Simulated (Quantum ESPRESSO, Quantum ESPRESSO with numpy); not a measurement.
# BaCaS2 (invented, CuAu-ordered zincblende type): band edges, effective masses and transport, part 2 of 2

How do electrons and holes move in BaCaS2 (invented, CuAu-ordered zincblende type)? Find the band edges, their curvature and the transport coefficients against doping.

Quantum ESPRESSO 7.5; DFT PBE, scalar-relativistic, plane waves, SG15 norm-conserving pseudopotentials.

So far. Step 6 (Bands along a path): On this path the gap is indirect, 2.47 eV, with the valence top at M and the conduction bottom at Γ. The least direct gap is 3.01 eV. Step 9 (Curvature at the band edges): The refined gap is 2.469 eV, within a few meV of the value on the ground-state mesh. Spin–orbit coupling is left out, and with these heavy atoms it can move the edges and change the masses.

### Step 10. Transport from the interpolated bands

The bands are interpolated by star functions and summed on a fine mesh. With rigid bands and one relaxation time τ, the Seebeck coefficient is free of τ and the conductivities scale with it.

This step: DFT PBE, scalar-relativistic, plane waves, SG15 norm-conserving pseudopotentials (Quantum ESPRESSO with numpy post-processing).

This step gave:

| Property | Result |
| --- | --- |
| hole density-of-states mass at 300 K | 1.69 m_e, all valleys |
| electron density-of-states mass at 300 K | 0.406 m_e, all valleys; rough where light |
| gap used | 2.469 eV |

Rigid bands, constant relaxation time; rows that the mesh does not resolve are left out; y agrees with x. Transport, by row, the first 40 of 48 rows:

```csv
T (K),"doping (cm^-3, + holes)",mu - E_VBM (eV),S x (uV/K),S z (uV/K),sigma/tau x (1/(Ω m s)),sigma/tau z (1/(Ω m s)),kappa_e/tau x (W/(m K s)),kappa_e/tau z (W/(m K s)),S² sigma/tau x (W/(m K² s)),S² sigma/tau z (W/(m K² s)),"R_H, B along z (cm³/C)",Lorenz number (1e-8 V²/K²),conductivity mass (m_e),minority/majority carriers,mean S with tau ~ 1/DOS (uV/K)
300,-1.00e21,3.111,-14.7,-36.7,3.11e19,3.66e19,2.45e14,3.03e14,6.68e9,4.92e10,-0.00681,2.68,0.857,3.00e-54,64.8
300,-3.00e20,2.836,-25.8,-26.6,1.74e19,1.60e19,1.23e14,1.14e14,1.16e10,1.13e10,-0.0207,2.37,0.499,4.10e-49,-8.1
300,-1.00e20,2.652,-57.6,-55.5,6.53e18,6.11e18,4.47e13,4.19e13,2.17e10,1.88e10,-0.0624,2.28,0.441,1.60e-45,-35.3
300,-3.00e19,2.547,-115.8,-113.1,2.01e18,1.95e18,1.27e13,1.22e13,2.70e10,2.49e10,-0.208,2.1,0.425,3.00e-43,-82.4
300,-1.00e19,2.493,-190.8,-188.5,6.77e17,6.65e17,4.01e12,3.86e12,2.46e10,2.36e10,-0.624,1.96,0.419,7.20e-42,-146.8
300,-3.00e18,2.453,-286.3,-284.3,2.04e17,2.01e17,1.17e12,1.12e12,1.67e10,1.63e10,-2.08,1.89,0.416,1.10e-40,-237.2
300,-1.00e18,2.422,-378.4,-376.6,6.81e16,6.72e16,3.85e11,3.71e11,9.76e9,9.53e9,-6.24,1.87,0.416,1.10e-39,-327.7
300,-1.00e17,2.361,-575.7,-573.9,6.82e15,6.72e15,3.83e10,3.69e10,2.26e9,2.21e9,-62.4,1.86,0.415,1.20e-37,-524.2
300,1.00e17,0.1632,756.2,756.9,1.18e15,2.93e15,6.46e9,1.59e10,6.74e8,1.68e9,62.5,1.82,1.6,1.20e-37,705
300,1.00e18,0.1035,557.9,558.6,1.18e16,2.93e16,6.46e10,1.59e11,3.67e9,9.15e9,6.25,1.82,1.6,1.20e-39,506.8
300,3.00e18,0.0748,463.6,464.3,3.53e16,8.79e16,1.94e11,4.77e11,7.59e9,1.89e10,2.08,1.82,1.6,1.30e-40,412.5
300,1.00e19,0.0426,360.9,361.6,1.17e17,2.92e17,6.50e11,1.60e12,1.53e10,3.82e10,0.625,1.83,1.6,1.10e-41,310.3
300,3.00e19,0.011,269.3,269.9,3.50e17,8.72e17,1.97e12,4.83e12,2.54e10,6.35e10,0.208,1.86,1.61,1.10e-42,219.9
300,1.00e20,-0.0307,175.8,175.9,1.14e18,2.85e18,6.74e12,1.65e13,3.52e10,8.81e10,0.0624,1.95,1.65,6.70e-44,129.3
300,3.00e20,-0.086,105.9,104.1,3.22e18,8.08e18,2.08e13,5.00e13,3.62e10,8.75e10,0.0207,2.1,1.75,2.60e-45,64.2
300,1.00e21,-0.1886,56.1,48.5,9.51e18,2.26e19,6.55e13,1.49e14,2.99e10,5.31e10,0.00596,2.24,2.03,1.50e-47,18.9
600,-1.00e21,3.078,-39.7,-69.6,3.10e19,3.63e19,5.52e14,6.79e14,4.90e10,1.76e11,-0.00719,3.02,0.86,2.40e-27,60.3
600,-3.00e20,2.826,-51,-55.2,1.68e19,1.55e19,2.22e14,2.23e14,4.36e10,4.74e10,-0.021,2.27,0.517,1.00e-24,-16.2
600,-1.00e20,2.639,-105.7,-103.8,6.37e18,5.94e18,7.81e13,7.44e13,7.11e10,6.40e10,-0.0626,2.06,0.453,1.20e-22,-69.3
600,-3.00e19,2.52,-187.6,-184.4,1.97e18,1.88e18,2.26e13,2.15e13,6.94e10,6.38e10,-0.208,1.91,0.436,3.90e-21,-144
600,-1.00e19,2.445,-274.6,-271.2,6.62e17,6.36e17,7.38e12,7.01e12,4.99e10,4.68e10,-0.625,1.85,0.431,5.00e-20,-226.6
600,-3.00e18,2.376,-375.4,-372,1.99e17,1.92e17,2.19e12,2.08e12,2.81e10,2.66e10,-2.08,1.82,0.429,6.20e-19,-325.4
600,-1.00e18,2.318,-469.2,-465.8,6.65e16,6.41e16,7.28e11,6.91e11,1.46e10,1.39e10,-6.25,1.82,0.429,5.80e-18,-418.6
600,-1.00e17,2.198,-667.2,-663.8,6.65e15,6.42e15,7.27e10,6.90e10,2.96e9,2.83e9,-62.5,1.81,0.429,5.90e-16,-616.4
600,1.00e17,0.3848,854.5,846.4,1.05e15,2.57e15,1.18e10,2.40e10,7.69e8,1.84e9,62.4,1.69,1.81,5.90e-16,791.6
600,1.00e18,0.2656,656.2,648.1,1.05e16,2.57e16,1.18e11,2.40e11,4.53e9,1.08e10,6.24,1.69,1.81,5.90e-18,593.2
600,3.00e18,0.2086,561.6,553.5,3.16e16,7.71e16,3.53e11,7.19e11,9.96e9,2.36e10,2.08,1.69,1.81,6.50e-19,498.7
600,1.00e19,0.1457,458.3,450.1,1.05e17,2.57e17,1.18e12,2.39e12,2.21e10,5.20e10,0.624,1.7,1.81,5.80e-20,395.4
600,3.00e19,0.087,364.9,356.4,3.14e17,7.66e17,3.54e12,7.17e12,4.18e10,9.73e10,0.208,1.7,1.82,6.20e-21,302.1
600,1.00e20,0.0181,265.5,255.9,1.03e18,2.50e18,1.18e13,2.37e13,7.26e10,1.64e11,0.0622,1.73,1.85,4.90e-22,202.8
600,3.00e20,-0.0564,182.1,169.7,2.97e18,7.13e18,3.55e13,6.89e13,9.84e10,2.05e11,0.0206,1.78,1.94,3.90e-23,119.4
600,1.00e21,-0.169,108.9,86.9,8.83e18,1.98e19,1.14e14,1.94e14,1.05e11,1.49e11,0.00599,1.88,2.26,1.30e-24,42.1
900,-1.00e21,3.032,-69.3,-100.7,3.02e19,3.50e19,8.37e14,1.00e15,1.45e11,3.55e11,-0.00766,3.12,0.886,3.80e-18,45.3
900,-3.00e20,2.8,-81.7,-94.1,1.54e19,1.47e19,3.13e14,3.55e14,1.03e11,1.30e11,-0.0221,2.39,0.557,2.50e-16,-28
900,-1.00e20,2.614,-144.6,-147,6.02e18,5.65e18,1.05e14,1.10e14,1.26e11,1.22e11,-0.0638,2.02,0.478,8.20e-15,-97.3
900,-3.00e19,2.476,-235,-234.7,1.88e18,1.78e18,3.10e13,3.16e13,1.04e11,9.82e10,-0.211,1.87,0.457,1.60e-13,-185.1
900,-1.00e19,2.377,-325.4,-324.4,6.35e17,6.03e17,1.02e13,1.03e13,6.72e10,6.35e10,-0.632,1.83,0.451,1.80e-12,-273.8
900,-3.00e18,2.278,-427.6,-426.4,1.91e17,1.82e17,3.05e12,3.08e12,3.50e10,3.31e10,-2.1,1.81,0.449,2.10e-11,-375.2
900,-1.00e18,2.192,-521.8,-520.6,6.38e16,6.07e16,1.02e12,1.03e12,1.74e10,1.65e10,-6.31,1.8,0.449,1.90e-10,-469.2
900,-1.00e17,2.012,-720,-718.8,6.38e15,6.08e15,1.02e11,1.03e11,3.31e9,3.14e9,-63.1,1.8,0.449,1.90e-8,-667.3
```

Mean of the diagonal. Table of Seebeck coefficient by p-type doping:

```csv
p-type doping (cm^-3),300 K (μV/K),600 K (μV/K),900 K (μV/K)
1.0e17,756,852,911
1.0e18,558,654,713
3.0e18,464,559,618
1.0e19,361,456,515
3.0e19,270,362,421
1.0e20,176,262,319
3.0e20,105,178,230
1.0e21,53.6,102,144
```

The density of states has structure finer than the step of the table below, so its rows give means over 0.2 eV, whole bins alone (the curve runs from -1.5 to 3.96 eV). Peaks (eV: height): -1.20: 11.5, -0.96: 19.3, -0.84: 12.2, -0.54: 17.2, 3.30: 7.55.

Table of density of states by energy, zero at the valence-band maximum; means over each step:

```csv
energy (eV),density of states (states/eV/cell)
-1.4,5.71
-1.2,8.12
-1.0,11.5
-0.8,8.63
-0.6,13.3
-0.4,5.20
-0.2,1.42
0.0,0.242
0.2,0
0.4,0
0.6,0
0.8,0
1.0,0
1.2,0
1.4,0
1.6,0
1.8,0
2.0,0
2.2,0
2.4,0.00495
2.6,0.0978
2.8,0.186
3.0,0.329
3.2,2.65
3.4,4.77
3.6,4.17
3.8,5.38
```

Settings: bands on 12×12×10 points, 1098 star functions (5 a point), sums on 72×72×55; no shift of the gap.

The thermal density-of-states mass of electrons, 0.41 mₑ, agrees with 0.40 mₑ from the curvature and the valley count.

### Step 11. Outcome

```
gap                                                      : 2.469 eV, indirect
valence-band maximum                                     : M
conduction-band minimum                                  : Γ
electron masses (mₑ)                                     : 0.391, 0.391, 0.402
hole masses (mₑ)                                         : 0.888, 2.17, 2.17
Seebeck coefficient at 300 K, n-type 1e19 cm⁻³ (x, y, z) : -191, -191, -188 µV/K
Seebeck coefficient at 300 K, p-type 1e19 cm⁻³ (x, y, z) : 361, 361, 362 µV/K
```

What this shows: BaCaS2 (invented, CuAu-ordered zincblende type) has an indirect gap of 2.47 eV at this level, from M to Γ, with conductivity masses of 0.40 mₑ (from the curvature) for electrons and 1.5 mₑ for holes. The conduction valley is nearly isotropic. At 1e20 cm⁻³ and 300 K the power factor over τ is larger for holes, by a factor of 2.5; equal relaxation times are assumed, which favours heavy bands. Between 1e17 and 1e18 cm⁻³ the Seebeck coefficient of holes falls by 198 µV/K, the (k/e) ln 10 = 198 µV/K a decade of a non-degenerate gas. Semilocal functionals usually give gaps that are too small, and light masses that are too light along with them. Spin–orbit coupling is left out, which can shift and split bands of the heavier elements. The structure was built on a prototype and is not known to exist; its stability against other structures was not tested.

Measured cost of this study's runs, whether or not they are used above (Quantum ESPRESSO's pw.x, PBE, BaCaS2, 4 atoms, cutoff 60 Ry), all on 4 MPI ranks of Intel Xeon Platinum 8375C at 2.90GHz (Ice Lake), shared host:

| run | k-mesh | dense mesh | runs | wall time |
| --- | --- | --- | --- | --- |
| SCF | 4×4×4 | – | 1 | 13 s |
| cell relaxation | 6×6×4 | – | 1 | 6.5 min |
| SCF | 6×6×4 | – | 1 | 29 s |
| states at fixed density | 12×12×10 | 12×12×10 | 1 | 2.6 min |
| bands at fixed density | – | – | 4 | 19 s to 4.5 min each |

Each time is that of one step. Some steps read the files of earlier runs, which need not all be listed here.

[Launcher and loader lines and one remark on files are left out of these logs.]

[Logs are printed without paths, hosts, clocks, repeated set-up lines and the standing remarks that a program may print on its own settings, such as how far it seeks lower states.]

[Hosts, paths, dates, database ids (printed as entryN), source tags and the programs' standing remarks are cut or masked in the printed files.]
